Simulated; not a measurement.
# Convergence of a linear-scaling basis for AlP(100) slab, H on both faces (90 atoms)

Wanted: errors and times of a linear-scaling basis for AlP(100) slab, H on both faces (90 atoms). A setting counts as converged where the r.m.s. difference of forces stays under 1 % of the r.m.s. force.

Calculated with an electronic-structure code; Kohn-Sham DFT, PBE, PAW (set soft_2), plane waves.

**1. The starting structure**

The cell holds 90 atoms: 27 Al, 27 P and 36 H. Its edges and angles: a = 11.589 Å, b = 11.589 Å, c = 18.561 Å, α = 90.0°, β = 90.0°, γ = 90.0°. It derives from AlP (zinc-blende). Zinc-blende AlP (a = 5.463 Å), (100) slab of 6 atomic planes, 3 x 3 surface cells, H on the broken bonds of both faces, 10 Å of vacuum; displaced by a Gaussian of 0.02 Å. Regions: slab, 54 atoms (27 Al and 27 P); hydrogen, 36 atoms (36 H). Vacuum lies along c.

What the set-up can't give: Caps of real hydrogen don't mimic the fractional bonds of a polar compound, so surface states and strained caps may belong to the model. Beside vacuum, support functions can miss their usual error bounds without a warning. Sampling is at Γ alone, for a cell whose shortest periodic width is 12 Å.

**2. Plane-wave single point**

The first run uses the default basis; a harder plane-wave run follows as the reference for the support functions.

File input.yaml:

```yaml
crystal:
  lattice:
    - [11.58877, 0.0, 0.0]
    - [0.0, 11.58877, 0.0]
    - [0.0, 0.0, 18.5608]
  atoms:
    - { symbol: Al, position: [0.26542, 0.16781, 0.38586] }
    - { symbol: P, position: [0.26796, 0.33433, 0.31606] }
    - { symbol: Al, position: [0.10083, 0.33669, 0.5344] }
    - { symbol: P, position: [0.10318, 0.16805, 0.46084] }
    - { symbol: Al, position: [0.26675, 0.16846, 0.68001] }
    - { symbol: P, position: [0.26358, 0.33514, 0.60816] }
    - { symbol: Al, position: [0.26675, 0.50004, 0.38793] }
    - { symbol: P, position: [0.26504, 0.66726, 0.31302] }
    - { symbol: Al, position: [0.09925, 0.66661, 0.53293] }
    - { symbol: P, position: [0.10184, 0.5034, 0.4608] }
    - { symbol: Al, position: [0.26841, 0.50063, 0.68348] }
    - { symbol: P, position: [0.27119, 0.67098, 0.60822] }
    - { symbol: Al, position: [0.26701, 0.83523, 0.38689] }
    - { symbol: P, position: [0.26378, 0.00031, 0.31244] }
    - { symbol: Al, position: [0.10155, 0.00014, 0.53236] }
    - { symbol: P, position: [0.10161, 0.83596, 0.46176] }
    - { symbol: Al, position: [0.26747, 0.83225, 0.68119] }
    - { symbol: P, position: [0.26664, 0.99845, 0.60597] }
    - { symbol: Al, position: [0.60172, 0.16554, 0.38808] }
    - { symbol: P, position: [0.60191, 0.33579, 0.3134] }
    - { symbol: Al, position: [0.43345, 0.3337, 0.53438] }
    - { symbol: P, position: [0.43367, 0.16792, 0.46207] }
    - { symbol: Al, position: [0.60104, 0.16688, 0.68325] }
    - { symbol: P, position: [0.59711, 0.3361, 0.6065] }
    - { symbol: Al, position: [0.60069, 0.50175, 0.38605] }
    - { symbol: P, position: [0.60287, 0.6659, 0.31387] }
    - { symbol: Al, position: [0.43364, 0.6687, 0.53388] }
    - { symbol: P, position: [0.43356, 0.4969, 0.46153] }
    - { symbol: Al, position: [0.59842, 0.50005, 0.6809] }
    - { symbol: P, position: [0.59671, 0.66915, 0.60776] }
    - { symbol: Al, position: [0.59998, 0.83072, 0.38671] }
    - { symbol: P, position: [0.59891, 0.99995, 0.31278] }
    - { symbol: Al, position: [0.43172, 0.00252, 0.53388] }
    - { symbol: P, position: [0.42751, 0.82867, 0.4613] }
    - { symbol: Al, position: [0.60077, 0.83548, 0.68149] }
    - { symbol: P, position: [0.59835, 8.0e-05, 0.60708] }
    - { symbol: Al, position: [0.93311, 0.16577, 0.38872] }
    - { symbol: P, position: [0.93414, 0.333, 0.31405] }
    - { symbol: Al, position: [0.76705, 0.33241, 0.53588] }
    - { symbol: P, position: [0.7694, 0.16884, 0.4597] }
    - { symbol: Al, position: [0.9344, 0.1681, 0.68108] }
    - { symbol: P, position: [0.9311, 0.32932, 0.60869] }
    - { symbol: Al, position: [0.93398, 0.50015, 0.38667] }
    - { symbol: P, position: [0.93347, 0.66259, 0.31227] }
    - { symbol: Al, position: [0.76601, 0.66509, 0.53513] }
    - { symbol: P, position: [0.76599, 0.50153, 0.46176] }
    - { symbol: Al, position: [0.93691, 0.49821, 0.68202] }
    - { symbol: P, position: [0.9315, 0.66861, 0.60842] }
    - { symbol: Al, position: [0.93549, 0.83366, 0.38827] }
    - { symbol: P, position: [0.9354, 0.00054, 0.31452] }
    - { symbol: Al, position: [0.7658, 0.9971, 0.53414] }
    - { symbol: P, position: [0.76874, 0.83321, 0.46074] }
    - { symbol: Al, position: [0.93153, 0.83429, 0.68237] }
    - { symbol: P, position: [0.933, 0.00107, 0.61026] }
    - { symbol: H, position: [0.36572, 0.33271, 0.26778] }
    - { symbol: H, position: [0.16475, 0.3318, 0.26941] }
    - { symbol: H, position: [0.37946, 0.16914, 0.72989] }
    - { symbol: H, position: [0.15453, 0.16544, 0.73036] }
    - { symbol: H, position: [0.36706, 0.66613, 0.26896] }
    - { symbol: H, position: [0.16477, 0.66549, 0.27026] }
    - { symbol: H, position: [0.37591, 0.50404, 0.73165] }
    - { symbol: H, position: [0.15588, 0.50145, 0.73218] }
    - { symbol: H, position: [0.16785, 0.99919, 0.26846] }
    - { symbol: H, position: [0.36887, 0.99815, 0.26727] }
    - { symbol: H, position: [0.15593, 0.83355, 0.73276] }
    - { symbol: H, position: [0.37607, 0.83425, 0.72872] }
    - { symbol: H, position: [0.70283, 0.33176, 0.2693] }
    - { symbol: H, position: [0.49911, 0.33124, 0.26927] }
    - { symbol: H, position: [0.48875, 0.16686, 0.72851] }
    - { symbol: H, position: [0.71143, 0.16696, 0.73001] }
    - { symbol: H, position: [0.50182, 0.66541, 0.26967] }
    - { symbol: H, position: [0.70076, 0.66724, 0.26968] }
    - { symbol: H, position: [0.48718, 0.50104, 0.73123] }
    - { symbol: H, position: [0.71041, 0.49862, 0.73154] }
    - { symbol: H, position: [0.50001, 0.00063, 0.26854] }
    - { symbol: H, position: [0.69999, 0.00162, 0.26941] }
    - { symbol: H, position: [0.71157, 0.83337, 0.72976] }
    - { symbol: H, position: [0.48793, 0.83384, 0.73118] }
    - { symbol: H, position: [0.83266, 0.33455, 0.2693] }
    - { symbol: H, position: [0.03136, 0.33371, 0.26907] }
    - { symbol: H, position: [0.04243, 0.16704, 0.73136] }
    - { symbol: H, position: [0.82357, 0.16745, 0.73027] }
    - { symbol: H, position: [0.03407, 0.66489, 0.2677] }
    - { symbol: H, position: [0.83507, 0.67051, 0.2694] }
    - { symbol: H, position: [0.04731, 0.49687, 0.7311] }
    - { symbol: H, position: [0.82132, 0.50175, 0.72953] }
    - { symbol: H, position: [0.0337, 0.99905, 0.26897] }
    - { symbol: H, position: [0.83286, 0.99966, 0.26982] }
    - { symbol: H, position: [0.04455, 0.83504, 0.73036] }
    - { symbol: H, position: [0.82035, 0.83211, 0.72903] }
kpoints:
  mp_grid: { grid: [1, 1, 1] }
hamiltonian:
  xc: pbe
scf:
  occupations: { method: fermi_dirac, width: 0.05 }
output:
  forces: true
  populations: true
  dos:
    method: { smearing: { sigma: 0.15 } }
    de: 0.1
    projected:
      site_lists:
        Al: [Al]
        H: [H]
        P: [P]
        slab: [0, 1, 2, 3, 4, 5, 6, 7, 8, 9, 10, 11, 12, 13, 14, 15, 16, 17, 18, 19, 20, 21, 22, 23, 24, 25, 26, 27, 28, 29, 30, 31, 32, 33, 34, 35, 36, 37, 38, 39, 40, 41, 42, 43, 44, 45, 46, 47, 48, 49, 50, 51, 52, 53]
        hydrogen: [54, 55, 56, 57, 58, 59, 60, 61, 62, 63, 64, 65, 66, 67, 68, 69, 70, 71, 72, 73, 74, 75, 76, 77, 78, 79, 80, 81, 82, 83, 84, 85, 86, 87, 88, 89]
  eigenvalues: true
  write_density: true
  write_potential: true
  volumetric_format: npy
```

Launch:

```sh
$ dft run input.yaml --threads 4 --pin off --max-ram 8192MiB --backend cpu --events-out ev --progress --plain --runs-dir out
```

Numbers of over 12 decimals in the logs are rounded to 6 here.

What it wrote:

```text
Engine: dft, aarch64-unknown-linux-gnu
Pseudopotentials: kind: paw
Pseudopotential: Al, paw, valence charge 3, recommended cutoff 420 eV (normal), Al.paw
Pseudopotential: P, paw, valence charge 5, recommended cutoff 420 eV (normal), P.paw
Pseudopotential: H, paw, valence charge 1, recommended cutoff 420 eV (normal), H.paw
[... 5 lines on functional and potentials left out ...]
Crystal: 90 atoms, lattice volume = 2492.708 Å³
Basis set: ecut = 420 eV, 48775 PW (Γ), exchange–correlation on 160×160×250 points (8 copies of the dense FFT grid, shifted against one another)
Bands: 216, of which v1, the nominal top of the filled ones, is band 126 counted from 1 (125 counted from 0)
Symmetry: 1 space group operations
Space group: P1 (ITA 1), of the structure as read, at distance tolerance 1.4e-4 Å
k-points: 1
[... 7 lines on functional and potentials left out ...]
Initial density: superposition of atomic densities (neutral atoms: chi_scale 0, normalization atom), corrected by the library's trained network
Initial wavefunctions: pseudopotential atomic-orbital guess
Functional: x = pbe(κ = 0.804, μ = 0.219515), c = pbe(β = 0.066725)
SCF iter   1: F=—  HF=-35492.296483 eV  |F-HF|=—  |Δ(HF+E_count)|=         —  Δρ=7.59e-3  dr2=1.78e1  ethr=1.77e-3  ⟨swp⟩=9.0  Hψ=1346  notcnv=0  defer=54
preconditioner: auto → LDOS  [insulator: Δε(μ)=0.187 eV  Ē_g=9.027 eV  σ=0.050 eV  W_gap=0.72  n_scr=294 (ndim 8)  ℏωp=11.8 eV  f_vac=0.407  D(μ)=12.42/eV (n_scr^D=36)  ε∞_Penn≈2.7  β→1.0]
SCF iter   2: F=—  HF=-35491.922525 eV  |F-HF|=—  |Δ(HF+E_count)|=   3.74e-1  Δρ=7.62e-3  dr2=2.19e1  ethr=1.77e-3  ⟨swp⟩=2.0  Hψ=267  notcnv=0  defer=68
SCF iter   3: F=—  HF=-35491.437487 eV  |F-HF|=—  |Δ(HF+E_count)|=   4.85e-1  Δρ=2.39e-3  dr2=9.66e-1  ethr=1.77e-3  ⟨swp⟩=2.0  Hψ=254  notcnv=0  defer=57
SCF iter   4: F=—  HF=-35491.375956 eV  |F-HF|=—  |Δ(HF+E_count)|=   6.15e-2  Δρ=1.29e-3  dr2=3.20e-1  ethr=3.83e-4  ⟨swp⟩=3.0  Hψ=184  notcnv=0  defer=57
SCF iter   5: F=—  HF=-35491.360342 eV  |F-HF|=—  |Δ(HF+E_count)|=   1.56e-2  Δρ=5.50e-4  dr2=2.02e-2  ethr=1.27e-4  ⟨swp⟩=2.0  Hψ=160  notcnv=0  defer=57
SCF iter   6: F=—  HF=-35491.359942 eV  |F-HF|=—  |Δ(HF+E_count)|=   4.00e-4  Δρ=2.49e-4  dr2=7.81e-3  ethr=8.00e-6  ⟨swp⟩=3.0  Hψ=329  notcnv=0  defer=57
SCF iter   7: F=—  HF=-35491.359774 eV  |F-HF|=—  |Δ(HF+E_count)|=   1.68e-4  Δρ=1.84e-4  dr2=2.96e-3  ethr=3.10e-6  ⟨swp⟩=1.0  Hψ=159  notcnv=0  defer=57
SCF iter   8: F=—  HF=-35491.359766 eV  |F-HF|=—  |Δ(HF+E_count)|=   7.82e-6  Δρ=1.48e-4  dr2=8.31e-4  ethr=1.17e-6  ⟨swp⟩=2.0  Hψ=160  notcnv=0  defer=57
SCF iter   9: F=—  HF=-35491.359768 eV  |F-HF|=—  |Δ(HF+E_count)|=   2.36e-6  Δρ=9.80e-5  dr2=3.44e-4  ethr=3.30e-7  ⟨swp⟩=2.0  Hψ=218  notcnv=0  defer=57
SCF iter  10: F=—  HF=-35491.359800 eV  |F-HF|=—  |Δ(HF+E_count)|=   3.14e-5  Δρ=5.98e-5  dr2=1.18e-4  ethr=1.37e-7  ⟨swp⟩=2.0  Hψ=192  notcnv=0  defer=57
SCF iter  11: F=—  HF=-35491.359832 eV  |F-HF|=—  |Δ(HF+E_count)|=   3.22e-5  Δρ=3.29e-5  dr2=6.37e-5  ethr=4.68e-8  ⟨swp⟩=2.0  Hψ=279  notcnv=0  defer=57
SCF iter  12: F=—  HF=-35491.359593 eV  |F-HF|=—  |Δ(HF+E_count)|=   2.39e-4  Δρ=1.81e-5  dr2=3.17e-5  ethr=2.53e-8  ⟨swp⟩=3.0  Hψ=341  notcnv=0  defer=57
SCF iter  13: F=—  HF=-35491.359593 eV  |F-HF|=—  |Δ(HF+E_count)|=   1.86e-7  Δρ=1.32e-5  dr2=1.10e-5  ethr=1.26e-8  ⟨swp⟩=2.0  Hψ=160  notcnv=0  defer=57
SCF iter  14: F=—  HF=-35491.359593 eV  |F-HF|=—  |Δ(HF+E_count)|=   6.59e-7  Δρ=9.93e-6  dr2=5.44e-6  ethr=4.38e-9  ⟨swp⟩=2.0  Hψ=160  notcnv=0  defer=57
SCF iter  15: F=—  HF=-35491.359593 eV  |F-HF|=—  |Δ(HF+E_count)|=   1.89e-8  Δρ=7.94e-6  dr2=3.57e-6  ethr=2.16e-9  ⟨swp⟩=2.0  Hψ=214  notcnv=0  defer=57
SCF iter  16: F=—  HF=-35491.359593 eV  |F-HF|=—  |Δ(HF+E_count)|=   9.72e-8  Δρ=4.59e-6  dr2=1.07e-6  ethr=1.42e-9  ⟨swp⟩=3.0  Hψ=321  notcnv=0  defer=57
SCF iter  17: F=—  HF=-35491.359593 eV  |F-HF|=—  |Δ(HF+E_count)|=   1.06e-9  Δρ=3.16e-6  dr2=4.66e-7  ethr=4.24e-10  ⟨swp⟩=2.0  Hψ=193  notcnv=0  defer=57
SCF iter  18: F=—  HF=-35491.359593 eV  |F-HF|=—  |Δ(HF+E_count)|=   3.09e-8  Δρ=1.56e-6  dr2=1.15e-7  ethr=1.85e-10  ⟨swp⟩=2.0  Hψ=235  notcnv=0  defer=57
SCF iter  19: F=-35491.359593 eV  HF=-35491.359593 eV  |F-HF|=1.79e-8  |Δ(HF+E_count)|=   1.98e-9  Δρ=1.15e-6  dr2=5.04e-8  ethr=3.97e-11  ⟨swp⟩=28.0  Hψ=2355  notcnv=0
SCF 1 converged in 19 iterations: F = -35491.359593 eV  dr2 = 5.04e-8
  greatest PAW one-centre occupation: 0.781 electrons in one spin orbital (limit 2), on the P atom at site 15 (counted from 0), in its partial waves of l = 0
WARN: The output density's exchange-correlation potential varies sharply where the density is thin. Do not read a vacuum level from v_tot or v_xc, or from such a field of the output density. On a cell that repeats whose density bears no net charge and no dipole along the vacuum's axis use v_es (v_loc + v_h of the components); [...]
SCF converged after 19 iterations
Free energy (F): -35491.359593 eV
Harris-Foulkes:  -35491.359593 eV  (|F-HF|=1.79e-8)
Internal energy: -35491.055513 eV  (E = F + TS)
E sigma→0 (E₀):  -35491.207553 eV
Entropy (-TS):   -0.304079 eV (-3.379 meV/atom)
Fermi energy:    1.752032 eV
--- Per-component energies (eV) ---
  E_band       = -1239.079804
  E_kinetic    = 3042.326001
  E_local      = -34641.524752  (includes V_loc(G=0)·N_el)
  E_nonlocal   = 1267.997638
  E_hartree    = 16133.752024
  E_xc         = -3060.928301
  E_vxc        = -2842.036600  (∫ρ·V_xc dr)
  E_paw        = -28019.037652  (= ΣΔE_a)
  E_vpaw       = -333.302547  (= ΣTr[D̂ρ^β])
  E_aug_tail   = -0.043756  (compensation charges beyond the density's cutoff)
  E_ewald      = 9786.403284
  E_smearing   = -0.304079  (= −TS)
  E_closure    = 0.000000  (closes the sum)
  Σ components = -35491.359593   (vs F -35491.359593, Δ=0.00e0)
--- Forces (eV/Å), atoms counted from 1 ---
  atom   1  Al     0.33110811    -0.24923558     0.67218028
  atom   2  P     -0.56145806     0.00490419    -0.41953426
  atom   3  Al    -0.36091630    -0.20629404     0.38081777
  atom   4  P     -0.35462012     0.15467458    -0.71738987
  atom   5  Al    -0.07061632    -0.33114099     0.08056235
  atom   6  P      0.39347744     0.16162359    -0.53456121
  atom   7  Al     0.21408042     0.22167864     0.42206860
  atom   8  P      0.49505708    -0.02481671     0.95670954
  atom   9  Al     0.18041473     0.40591856     1.04249641
  atom  10  P     -0.29426643    -0.32149546    -0.91271275
  atom  11  Al    -0.53118713     0.29191927    -0.68429057
  atom  12  P     -0.67730857    -0.80374207    -0.69257926
  atom  13  Al    -0.37013253    -0.13127020     0.24515736
  atom  14  P      1.39341508     0.04237904     0.84501334
[...]
atom  89  H     -0.03285999    -0.01754461     0.27841443
  atom  90  H     -0.14880211    -0.02744242     0.51542964
  max |Σ_I F_I| component: 2.03e-4 eV/Å
--- Band table (eV) ---
  k-point 0: bands = ["-13.0099", "-12.6809", "-12.5988", "-12.4405", [... 200 levels ...], "5.6154", "5.6328", "5.6520", "5.6586", "5.7121", "5.7386", "5.7665", "5.7713", "5.8483", "5.8520", "5.9822", "6.1432"]
--- Löwdin populations: 90 sites ---
  site symbol       q [e]
     0     Al      2.6731
     1      P      4.9247
     2     Al      2.6051
[...]
89      H      1.1298
  spilling = 0.011574 (of n_electrons = 252.000000)
```

Wall time 35 s (4 threads of Arm Neoverse V2, shared host); peak memory 2 GiB.

The column dr2 measures how far the density is from self-consistency, as an energy; F and HF (Harris–Foulkes) agree once it is small.

The program notes that the exchange-correlation potential is rough where the density is thin.

Read from the output:

- free energy: -35491.3596 eV
- free energy per atom: -394.3484 eV/atom
- SCF cycles: 19
- r.m.s. force component: 0.4299 eV/Å
- longest force: 1.63 eV/Å
- Fermi energy: 1.752 eV
- levels partly filled by over 2 per cent: 7
- spilling of the projection: 0.01157

The r.m.s. force component of 0.43 eV/Å sets the scale for the differences below.

**3. Plane waves at 750 eV (750 eV)**

A harder cutoff gives the support functions a reference with less basis error.

input.yaml, the sections that differ from step 2:

```yaml
output:
  forces: true
  eigenvalues: true
basis:
  ecutwfc: "750 eV"
# crystal, kpoints, hamiltonian, scf: as in step 2
```

What it wrote:

```text
[...]
Crystal: 90 atoms, lattice volume = 2492.708 Å³
Basis set: ecut = 750 eV, 116231 PW (Γ), exchange–correlation on 216×216×360 points (8 copies of the dense FFT grid, shifted against one another)
Bands: 216, of which v1, the nominal top of the filled ones, is band 126 counted from 1 (125 counted from 0)
Symmetry: 1 space group operations
[...]
k-points: 1
[...]
SCF iter   1: F=—  HF=-35492.401432 eV  |F-HF|=—  |Δ(HF+E_count)|=         —  Δρ=7.65e-3  dr2=1.79e1  ethr=1.77e-3  ⟨swp⟩=9.0  Hψ=1348  notcnv=0  defer=54
[...]
SCF iter   4: F=—  HF=-35491.476267 eV  |F-HF|=—  |Δ(HF+E_count)|=   6.23e-2  Δρ=1.26e-3  dr2=2.90e-1  ethr=3.76e-4  ⟨swp⟩=3.0  Hψ=190  notcnv=0
automatic band count: iteration 4 solves 159 bands in place of 216: the levels show a gap, and the empty bands left out lie too high to hold charge; the band table lists the bands solved (type scf.n_extra_bands for more)
SCF iter   5: F=—  HF=-35491.462650 eV  |F-HF|=—  |Δ(HF+E_count)|=   1.36e-2  Δρ=5.44e-4  dr2=2.11e-2  ethr=1.15e-4  ⟨swp⟩=5.0  Hψ=691  notcnv=0  defer=57
[...]
SCF iter   7: F=—  HF=-35491.461283 eV  |F-HF|=—  |Δ(HF+E_count)|=   3.89e-4  Δρ=1.96e-4  dr2=2.71e-3  ethr=3.50e-6  ⟨swp⟩=2.0  Hψ=214  notcnv=0  defer=57
[...]
SCF iter  18: F=—  HF=-35491.461740 eV  |F-HF|=—  |Δ(HF+E_count)|=   6.50e-9  Δρ=1.98e-6  dr2=1.87e-7  ethr=2.20e-10  ⟨swp⟩=2.0  Hψ=232  notcnv=0  defer=57
SCF iter  19: F=-35491.461740 eV  HF=-35491.461740 eV  |F-HF|=4.14e-8  |Δ(HF+E_count)|=   9.22e-9  Δρ=1.22e-6  dr2=6.37e-8  ethr=3.97e-11  ⟨swp⟩=23.0  Hψ=1941  notcnv=0
SCF 1 converged in 19 iterations: F = -35491.461740 eV  dr2 = 6.37e-8
[...]
SCF converged after 19 iterations
Free energy (F): -35491.461740 eV
[...]
Internal energy: -35491.157656 eV  (E = F + TS)
E sigma→0 (E₀):  -35491.309698 eV
Entropy (-TS):   -0.304084 eV (-3.379 meV/atom)
Fermi energy:    1.751603 eV
[...]
Σ components = -35491.461740   (vs F -35491.461740, Δ=0.00e0)
--- Forces (eV/Å), atoms counted from 1 ---
  atom   1  Al     0.33106946    -0.24925519     0.67209834
  atom   2  P     -0.56104882     0.00478494    -0.42322668
  atom   3  Al    -0.36086718    -0.20628458     0.38078024
  atom   4  P     -0.35458315     0.15467904    -0.71733063
[...]
atom  90  H     -0.14707450    -0.02742552     0.51452360
  max |Σ_I F_I| component: 1.40e-4 eV/Å
--- Band table (eV) ---
[...]
```

It took 54 s on 4 threads; peak memory 4.4 GiB; 3.5 min of CPU time.

Forces differ from the reference by 1.2 meV/Å r.m.s., 0.29 % of their size, well within a tolerance of 1 %; the energy by -1.1 meV/atom. It took 54 s and 19 cycles; the reference's time can't be set against it, since the two runs asked for unlike analyses.

[end of part 1 of 4]

[Logs are printed without paths, hosts, clocks, repeated set-up lines and the standing remarks that a program may print on its own settings, such as how far it seeks lower states.]

[Hosts, paths, dates, database ids (printed as entryN), source tags and the programs' standing remarks are cut or masked in the printed files.]
